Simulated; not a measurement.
# Quasiparticle gap of MoSi2N4/MoSi2N4 (MoSi2N4 type bilayer), part 2 of 3

Aim: the quasiparticle gap of MoSi2N4/MoSi2N4 (MoSi2N4 type bilayer), starting from PBE.

PBE, then G0W0 on it, plane waves, PAW. Known limits of the many-body steps: not at the basis limit; coarse mesh for a sheet; no spin-orbit coupling.

So far: Set-up; Relaxation.

## (3) Bands along the symmetry lines

Levels along a band path, at the cheap level, show where the edges lie and whether the meshes to come will hold them.

This step: DFT, PBE, plane waves, PAW; PAW set soft_1.

The cell differs from the one that the last finished run ended in (c 61.400 → 57.900 Å).

The input, input.yaml:

```yaml
crystal:
  lattice:
    - [2.8930144177, 0.0, 0.0]
    - [-1.4465072088, 2.5054239792, 0.0]
    - [0.0, 0.0, 57.9]
  atoms:
    - { symbol: Mo, position: [0.0, 0.0, 0.4104804936] }
    - { symbol: "N", position: [0.3333333333, 0.6666666667, 0.4319520247] }
    - { symbol: "N", position: [0.3333333333, 0.6666666667, 0.3890019749] }
    - { symbol: Si, position: [0.3333333333, 0.6666666667, 0.4619885964] }
    - { symbol: Si, position: [0.3333333333, 0.6666666667, 0.3589549054] }
    - { symbol: "N", position: [0.6666666667, 0.3333333333, 0.4707827309] }
    - { symbol: "N", position: [0.6666666667, 0.3333333333, 0.3501284131] }
    - { symbol: Mo, position: [0.0, 0.0, 0.5895195064] }
    - { symbol: "N", position: [0.3333333333, 0.6666666667, 0.6109980251] }
    - { symbol: "N", position: [0.3333333333, 0.6666666667, 0.5680479753] }
    - { symbol: Si, position: [0.3333333333, 0.6666666667, 0.6410450946] }
    - { symbol: Si, position: [0.3333333333, 0.6666666667, 0.5380114036] }
    - { symbol: "N", position: [0.6666666667, 0.3333333333, 0.6498715869] }
    - { symbol: "N", position: [0.6666666667, 0.3333333333, 0.5292172691] }
  periodic: [true, true, false]
kpoints:
  mp_grid: { grid: [9, 9, 1] }
  band_path:
    path:
      - [0, 0, 0]
      - [0.5, 0, 0]
      - [0.3333333333333, 0.3333333333333, 0]
      - [0, 0, 0]
    npoints: 10
hamiltonian:
  xc: pbe
  pseudopotentials: { kind: paw, paw: { folder: soft_1 } }
scf:
  occupations: { method: fermi_dirac, width: 0.02 }
  n_extra_bands: 8
output:
  eigenvalues: true
  forces: true
  stress: true
  write_density: true
  write_potential: true
  elf: true
  volumetric_format: npy
```

Launch:

```
> dft run input.yaml --threads 8 --pin off --max-ram 17510MiB --backend cpu --events-out ev --progress --plain --runs-dir out
```

Numbers of over 12 decimals in the logs are rounded to 6 here.

The program printed:

```text
[...]
Crystal: 14 atoms, lattice volume = 419.672 Å³
Basis set: ecut = 420 eV, 8173 PW (Γ), exchange–correlation on 40×40×800 points (8 copies of the dense FFT grid, shifted against one another)
Bands: 50, of which v1, the nominal top of the filled ones, is band 42 counted from 1 (41 counted from 0)
Symmetry: 12 space group operations
[...]
k-points: 12 of 81 (time reversal used)
[...]
SCF iter   1: F=—  HF=-15559.698977 eV  |F-HF|=—  |Δ(HF+E_count)|=         —  Δρ=1.21e-1  dr2=7.33e1  ethr=3.10e-3  ⟨swp⟩=14.4  Hψ=4712  notcnv=0
[...]
SCF iter  13: F=-15540.185089 eV  HF=-15540.185089 eV  |F-HF|=2.85e-8  |Δ(HF+E_count)|=   1.03e-8  Δρ=2.83e-6  dr2=3.62e-8  ethr=1.19e-10  ⟨swp⟩=31.7  Hψ=8446  notcnv=0
SCF 1 converged in 13 iterations: F = -15540.185089 eV  dr2 = 3.62e-8
[...]
NSCF: frozen V_eff on 31 k-points
[...]
SCF converged after 13 iterations
Free energy (F): -15540.185089 eV
[...]
Internal energy: -15540.185089 eV  (E = F + TS)
E sigma→0 (E₀):  -15540.185089 eV
Fermi energy:    -4.485355 eV
[...]
--- Forces (eV/Å), atoms counted from 1 ---
  atom   1  Mo    -0.00000000     0.00000000    -0.01101996
  atom   2  N      0.00000000     0.00000000     0.00348060
  atom   3  N      0.00000000     0.00000000    -0.00873308
  atom   4  Si     0.00000000     0.00000000     0.05051505
  atom   5  Si     0.00000000     0.00000000    -0.13406792
  atom   6  N     -0.00000000    -0.00000000     0.02657202
  atom   7  N     -0.00000000    -0.00000000    -0.06798545
  atom   8  Mo     0.00000000     0.00000000     0.01101996
  atom   9  N      0.00000000     0.00000000     0.00873308
  atom  10  N      0.00000000     0.00000000    -0.00348060
  atom  11  Si     0.00000000     0.00000000     0.13406792
  atom  12  Si     0.00000000     0.00000000    -0.05051505
  atom  13  N      0.00000000    -0.00000000     0.06798545
  atom  14  N     -0.00000000    -0.00000000    -0.02657202
  max |Σ_I F_I| component: 1.48e-15 eV/Å
--- 2D stress c σ (N/m, compression-positive) ---
        8.848320       0.000000       0.000000
        0.000000       8.848320       0.000000
        0.000000       0.000000       0.000000
  P = ½ c Tr σ = 8.8483 N/m
--- Band table (eV; the first three rows and the last of 12) ---
  k-point 0: bands = [... 38 lower, -7.8418, -7.5477, -5.4103, -5.3479, -2.5637, -2.5637, -2.5635, -2.5635, ... 4 higher]
  k-point 1: bands = [... 38 lower, -7.5775, -7.4201, -5.6465, -5.6189, -2.7592, -2.6997, -2.6048, -2.6045, ... 4 higher]
  k-point 2: bands = [... 38 lower, -7.7138, -7.5298, -6.3495, -6.3406, -2.6737, -2.6556, -2.6551, -2.6080, ... 4 higher]
  k-point 11: bands = [... 38 lower, -7.6624, -7.4934, -5.7115, -5.6882, -3.5959, -3.5959, -1.3030, -1.2687, ... 4 higher]
```

It took 11 s on 8 threads of Arm Neoverse V2, shared host; peak memory 1.5 GiB.

The column dr2 measures how far the density is from self-consistency, as an energy; F and HF (Harris–Foulkes) agree once it is small.

This step gave:

* filled bands: 42
* gap: 1.752 eV
* valence top at: Γ
* conduction bottom at: K
* least direct gap: 2.092 eV
* cell height: 57.9 Å
* thickness between outer atoms: 17.36 Å
* ionisation potential (top face): 5.348 eV
* electron affinity (top face): 3.596 eV

The gap is indirect, with the least direct gap 0.34 eV higher.

The electronic bands at the labelled points (eV, zero at the top of the highest nominally filled band):

```
  point  band 39  band 40  band 41  band 42  band 43  band 44  band 45  band 46
      Γ    -2.49    -2.20    -0.06     0.00     2.78     2.78     2.78     2.78
halfway    -2.38    -2.18    -1.15    -1.13     2.70     2.70     2.72     2.78
      M    -1.99    -1.84    -1.07    -1.03     2.32     2.45     2.81     2.94
halfway    -2.16    -2.00    -0.77    -0.74     2.44     2.44     3.56     3.70
      K    -2.31    -2.15    -0.36    -0.34     1.75     1.75     4.04     4.08
halfway    -2.37    -2.28    -1.32    -1.32     2.69     2.74     2.95     2.95
      Γ    -2.49    -2.20    -0.06     0.00     2.78     2.78     2.78     2.78
```

ELF in the ca plane at fractional y = 0.667, with atoms of N and Si within 0.2 Å of it. It is the smooth field of the valence electrons, not physical close to the nuclei.

Values, 5 rows by 16 columns, each cell a mean:
```
0.00 0.00 0.00 0.07 0.48 0.69 0.25 0.14 0.29 0.22 0.13 0.36 0.69 0.31 0.19 0.67
0.00 0.00 0.00 0.04 0.38 0.70 0.32 0.48 0.28 0.31 0.44 0.39 0.68 0.24 0.14 0.64
0.00 0.00 0.00 0.01 0.15 0.34 0.50 0.66 0.45 0.55 0.69 0.41 0.34 0.09 0.05 0.31
0.00 0.00 0.00 0.01 0.11 0.25 0.56 0.52 0.47 0.54 0.60 0.46 0.23 0.07 0.04 0.21
0.00 0.00 0.00 0.03 0.29 0.63 0.38 0.67 0.32 0.42 0.63 0.39 0.62 0.18 0.10 0.57
```
Columns run along c (16.0 Å, from fractional 0.26 to 0.54 of the cell), rows up along a (2.9 Å). Atoms in or near the plane, at fractional coordinates: N at (0.43, 0.33), N at (0.39, 0.33), Si at (0.46, 0.33), Si at (0.36, 0.33).

Electrostatic potential energy in the ca plane at fractional y = 0.667, with atoms of N and Si within 0.2 Å of it. With pseudopotentials it is smooth inside the atoms' cores, unlike the true potential.

Values in eV, 5 rows by 16 columns, each cell a mean:
```
  0   0   0   0   0   0   0  -4  -8  -4  -8 -29  -8  -4  -8  -4
  0   0   0   0   0   0   0  -5 -16  -6  -8 -20  -8  -6 -16  -6
  0   0   0   0   0   0  -1 -14 -37 -24 -32  -8 -32 -24 -37 -15
  0   0   0   0   0   0  -1 -17 -31 -30 -38  -8 -38 -30 -31 -18
  0   0   0   0   0   0  -1  -7 -26 -10 -13 -14 -13 -10 -26  -8
```
Columns run along c (16.0 Å, from fractional 0.22 to 0.49 of the cell; values clipped at the 3rd and 97th percentile), rows up along a (2.9 Å). Atoms in or near the plane, at fractional coordinates: N at (0.43, 0.33), N at (0.39, 0.33), Si at (0.46, 0.33), Si at (0.36, 0.33).

## (4) G0W0 on the 6×6×1 mesh

G0W0 replaces the xc potential by the self-energy, built once from these orbitals. Only a window of levels is corrected, while the sums run over the empty bands that the input names. This step takes PAW set soft_1 files.

This step: G0W0 on PBE, plane waves, PAW; PAW set soft_1.

input.yaml, as its differences from that of step 3:

```diff
@@ -22,10 +22,3 @@
 kpoints:
-  mp_grid: { grid: [9, 9, 1] }
-  band_path:
-    path:
-      - [0, 0, 0]
-      - [0.5, 0, 0]
-      - [0.3333333333333, 0.3333333333333, 0]
-      - [0, 0, 0]
-    npoints: 10
+  mp_grid: { grid: [6, 6, 1] }
 hamiltonian:
@@ -34,11 +27,9 @@
 scf:
-  occupations: { method: fermi_dirac, width: 0.02 }
-  n_extra_bands: 8
-output:
-  eigenvalues: true
-  forces: true
-  stress: true
-  write_density: true
-  write_potential: true
-  elf: true
-  volumetric_format: npy
+  occupations: { method: fixed }
+  convergence: { dr2_threshold: 1.0e-10 }
+gw:
+  n_empty_bands: 388
+  ecut_chi: 55.0
+  qp_bands: [v4, c4]
+  qp_kpoints: band_edges
+  screening: { model: contour_deformation }
```

The program printed:

```text
[...]
Crystal: 14 atoms, lattice volume = 419.672 Å³
Basis set: ecut = 420 eV, 8173 PW (Γ)
Bands: 56, of which v1, the nominal top of the filled ones, is band 42 counted from 1 (41 counted from 0)
Symmetry: 12 space group operations
[...]
k-points: 7 of 36 (time reversal used)
[...]
SCF iter   1: F=—  HF=-15559.690593 eV  |F-HF|=—  |Δ(HF+E_count)|=         —  Δρ=1.21e-1  dr2=7.32e1  ethr=3.10e-3  ⟨swp⟩=7.4  Hψ=2293  notcnv=0  defer=78
[...]
SCF iter  17: F=-15540.181558 eV  HF=-15540.181558 eV  |F-HF|=9.86e-10  |Δ(HF+E_count)|=   1.01e-9  Δρ=5.83e-8  dr2=2.63e-11  ethr=1.00e-12  ⟨swp⟩=2.7  Hψ=1072  notcnv=0
SCF 1 converged in 17 iterations: F = -15540.181558 eV  dr2 = 2.63e-11
[...]
G₀W₀ screening: q 1/7
[... further progress lines ...]
SCF converged after 17 iterations
Free energy (F): -15540.181558 eV
[...]
Internal energy: -15540.181558 eV  (E = F + TS)
E sigma→0 (E₀):  -15540.181558 eV
Fermi energy:    -5.350166 eV
[...]
--- Band table (eV; the first three rows and the last of 7) ---
  k-point 0: bands = [... 38 lower, -7.8428, -7.5486, -5.4126, -5.3502, -2.5647, -2.5647, -2.5644, -2.5644, ... 10 higher]
  k-point 1: bands = [... 38 lower, -7.6311, -7.4751, -5.9838, -5.9726, -2.7499, -2.6787, -2.6404, -2.6400, ... 10 higher]
  k-point 2: bands = [... 38 lower, -7.6453, -7.4304, -6.6413, -6.6037, -2.5350, -2.5344, -2.5213, -2.4666, ... 10 higher]
  k-point 6: bands = [... 38 lower, -7.6625, -7.4936, -5.7119, -5.6886, -3.5986, -3.5986, -1.3032, -1.2689, ... 10 higher]
  ° read free of the cell's end (the report's vacuum.weakly_bound_levels)
--- G₀W₀: contour deformation, 6 samples at zero and on the imaginary axis and 2 off it, 36 q-points, 388 empty bands' worth ---
  eigenvalues of the whole cell's RPA ε∞ on this k-mesh (on a slab, of 1 + 4πα/V) = 1.2646, 3.8048, 3.8048; static W/v taken at q = 0 is 0.356942
  bands read: the sum over 430 bands ends inside a degenerate multiplet in 1 slot, whose members it reads at an even weight; the widest, k=0: bands 430 to 431 (counted from 1) at 1/2 each
  gw.qp_kpoints: band_edges: 6 of 7 stored k-points solved, in 1 pass; an edge of the gap read off the rows below is read off those points alone
    valence top: of the k-points left out ik 4 came nearest to being solved in a further pass, in band 42 (counted from 1, as in the quasiparticle table): it holds the edge there only if its correction is more favourable than any solved in that band by at least 1.278 eV; those differ by 0.254 eV
    conduction bottom: of the k-points left out ik 4 came nearest to being solved in a further pass, in band 43 (counted from 1, as in the quasiparticle table): it holds the edge there only if its correction is more favourable than any solved in that band by at least 0.666 eV; those differ by 0.357 eV
    ik  band        ε_KS         Σx   Σc(E_QP)       V_xc       Z   E_QP_lin       E_QP  E_QP is
     0    39     -7.8428   -21.0723     3.6773   -17.1983  0.7594    -8.0404    -8.0396  root
     0    40     -7.5486   -21.4218     3.6860   -17.5916  0.7622    -7.6932    -7.6928  root
     0    41     -5.4126   -20.9615     1.3967   -19.8688  0.7611    -5.1098    -5.1086  root
     0    42     -5.3502   -21.1029     1.4401   -19.9830  0.7615    -5.0312    -5.0299  root
     0    43     -2.5647   -15.2346    -3.8079   -20.2126  0.7529    -1.3585    -1.3945  root
     0    44     -2.5647   -15.2346    -3.8079   -20.2126  0.7529    -1.3585    -1.3945  root
     0    45     -2.5644   -15.2358    -3.8077   -20.2138  0.7529    -1.3582    -1.3941  root
     0    46     -2.5644   -15.2358    -3.8077   -20.2138  0.7529    -1.3582    -1.3941  root
     1    39     -7.6311   -21.5502     3.6713   -17.8189  0.7578    -7.6913    -7.6912  root
     1    40     -7.4751   -21.6626     3.6836   -17.9065  0.7600    -7.5476    -7.5475  root
     1    41     -5.9838   -20.9183     1.6975   -19.4688  0.7560    -5.7367    -5.7358  root
     1    42     -5.9726   -20.9245     1.7038   -19.4695  0.7563    -5.7249    -5.7240  root
     1    43     -2.7499   -14.6078    -3.7903   -19.4695  0.7627    -1.6515    -1.6785  root
     1    44     -2.6787   -14.8710    -3.7866   -19.7616  0.7600    -1.5444    -1.5747  root
     1    45     -2.6404   -15.4767    -3.8888   -20.5293  0.7534    -1.4416    -1.4766  root
     1    46     -2.6400   -15.4781    -3.8887   -20.5307  0.7534    -1.4410    -1.4760  root
     2    39     -7.6453   -21.1786     3.6795   -17.2787  0.7576    -7.8666    -7.8656  root
     2    40     -7.4304   -21.4410     3.6645   -17.5943  0.7602    -7.6132    -7.6126  root
     2    41     -6.6413   -20.2686     1.8646   -18.5290  0.7541    -6.5165    -6.5162  root
     2    42     -6.6037   -20.3841     1.9202   -18.5899  0.7548    -6.4781    -6.4778  root
     2    43     -2.5350   -16.3007    -4.3392   -21.8203  0.7498    -1.3160    -1.3546  root
     2    44     -2.5344   -16.3029    -4.3392   -21.8227  0.7497    -1.3152    -1.3538  root
     2    45     -2.5213   -14.2552    -4.0721   -19.3965  0.7614    -1.4226    -1.4521  root
     2    46     -2.4666   -14.6542    -4.0767   -19.8288  0.7578    -1.3358    -1.3688  root
     3    39     -7.3438   -21.7507     3.4446   -18.4747  0.7510    -7.1757    -7.1751  root
     3    40     -7.1931   -21.5856     3.7319   -17.6355  0.7619    -7.4122    -7.4114  root
     3    41     -6.4144   -20.0779     1.7946   -18.3900  0.7618    -6.3079    -6.3077  root
     3    42     -6.3830   -20.1842     1.8520   -18.4401  0.7620    -6.2752    -6.2750  root
     3    43     -3.0318    -8.4734    -4.1520   -13.4486  0.8010    -2.1963    -2.2087  root
     3    44     -2.8948    -8.7231    -4.1974   -13.7932  0.7976    -2.0073    -2.0222  root
     3    45     -2.5370    -9.3148    -4.2186   -14.4745  0.7902    -1.5764    -1.5959  root
     3    46     -2.4083   -10.1253    -4.2985   -15.4073  0.7843    -1.4015    -1.4247  root
     5    39     -7.5899   -21.4258     3.7400   -17.4435  0.7568    -7.8333    -7.8321  root
     5    40     -7.4250   -21.6045     3.7349   -17.6496  0.7597    -7.6459    -7.6450  root
     5    41     -6.3318   -20.8479     1.7401   -19.3504  0.7567    -6.0902    -6.0893  root
     5    42     -6.3015   -20.9485     1.7960   -19.3959  0.7571    -6.0591    -6.0582  root
     5    43     -2.7967   -16.8616    -3.8416   -21.8455  0.7504    -1.6203    -1.6544  root
     5    44     -2.7875   -16.9205    -3.8417   -21.9094  0.7499    -1.6057    -1.6403  root
     5    45     -1.6618   -15.4839    -4.8492   -21.4874  0.7418    -0.4617    -0.5075  root
     5    46     -1.6478   -16.7634    -4.9204   -22.8740  0.7326    -0.4047    -0.4576  root
     6    39     -7.6625   -21.0114     3.4968   -17.1528  0.7578    -8.0273    -8.0244  root
     6    40     -7.4936   -21.1600     3.4493   -17.4092  0.7617    -7.7969    -7.7951  root
     6    41     -5.7119   -20.8800     1.2641   -19.9751  0.7617    -5.3543    -5.3527  root
     6    42     -5.6886   -20.9573     1.3132   -20.0058  0.7619    -5.3284    -5.3269  root
     6    43     -3.5986   -17.2280    -3.2416   -21.5659  0.7565    -2.4771    -2.5024  root
     6    44     -3.5986   -17.2280    -3.2416   -21.5659  0.7565    -2.4771    -2.5024  root
     6    45     -1.3032   -15.8953    -5.0264   -22.0581  0.7334    -0.1158    -0.1668  root
     6    46     -1.2689   -16.1717    -5.0611   -22.3836  0.7304    -0.0640    -0.1182  root
```

The job ended after 3.4 min (8 threads; peak memory 7.7 GiB).

This step gave:

```yaml
bands_summed: 430
plane_waves_in_the_screening_matrix: 389
q_points_in_the_mesh: 36
g0w0_gap_on_the_mesh: 2.528 eV
k_of_the_valence_top: 0, 0, 0
k_of_the_conduction_bottom: 0.3333, 0.3333, 0
starting_gap_on_the_mesh: 1.752 eV
z_at_the_valence_top: 0.7615
z_at_the_conduction_bottom: 0.7565
least_direct_g0w0_gap_on_the_computed_points: 2.824 eV
```

The gap on the mesh goes from 1.75 eV to 2.53 eV, a correction of +0.78 eV. Between the two edge states, bare exchange in place of the xc potential would open the gap by 5.46 eV, and correlation takes back 4.68 eV.

Limits: finite bands, cutoff and mesh; coarse mesh for a sheet; no spin-orbit coupling. v1 is the top filled band, c1 the lowest empty one. Levels before and after the correction, in eV, zero at the valence-band top of each column:

```
           conduction bottom  valence top
Kohn-Sham               1.75         0.00
     G0W0               2.53         0.00
```

```
                           level  occupation  energy (eV)
Kohn-Sham                   Γ v3           2       -2.198
Kohn-Sham                   Γ v2           2       -0.062
Kohn-Sham                   Γ v1           2        0.000
Kohn-Sham                Γ c1-c3           0        2.786
Kohn-Sham     (0.333 0.333 0) v3           2       -2.143
Kohn-Sham     (0.333 0.333 0) v2           2       -0.362
Kohn-Sham     (0.333 0.333 0) v1           2       -0.338
Kohn-Sham  (0.333 0.333 0) c1-c2           0        1.752
Kohn-Sham     (0.333 0.333 0) c3           0        4.047
     G0W0                   Γ v3           2       -2.663
     G0W0                   Γ v2           2       -0.079
     G0W0                   Γ v1           2        0.000
     G0W0                Γ c1-c3           0        3.635
     G0W0     (0.333 0.333 0) v3           2       -2.765
     G0W0     (0.333 0.333 0) v2           2       -0.323
     G0W0     (0.333 0.333 0) v1           2       -0.297
     G0W0  (0.333 0.333 0) c1-c2           0        2.528
     G0W0     (0.333 0.333 0) c3           0        4.863
```

How the two edges are built up, in eV (the quasiparticle level is the starting level plus Σx plus Σc less Vxc):

```
 run               edge  start      Σx     Σc     Vxc     Z     QP
G0W0        valence top  -5.35  -21.10   1.44  -19.98  0.76  -5.03
G0W0  conduction bottom  -3.60  -17.23  -3.24  -21.57  0.76  -2.50
```

(Continued in part 3 of 3.)

[Paths, hosts, dates, memory and timing lines, banners, echoed tables and standing remarks are left out of the program output.]

[Logs are printed without paths, hosts, clocks, repeated set-up lines and the standing remarks that a program may print on its own settings, such as how far it seeks lower states.]

[Runs of the session that timed out or met a known fault of the program may be left out.]

[Cells called generated may have been cut or substituted from an entry of the Crystallography Open Database or the Materials Project.]

[Hosts, paths, dates, database ids (printed as entryN), source tags and the programs' standing remarks are cut or masked in the printed files.]
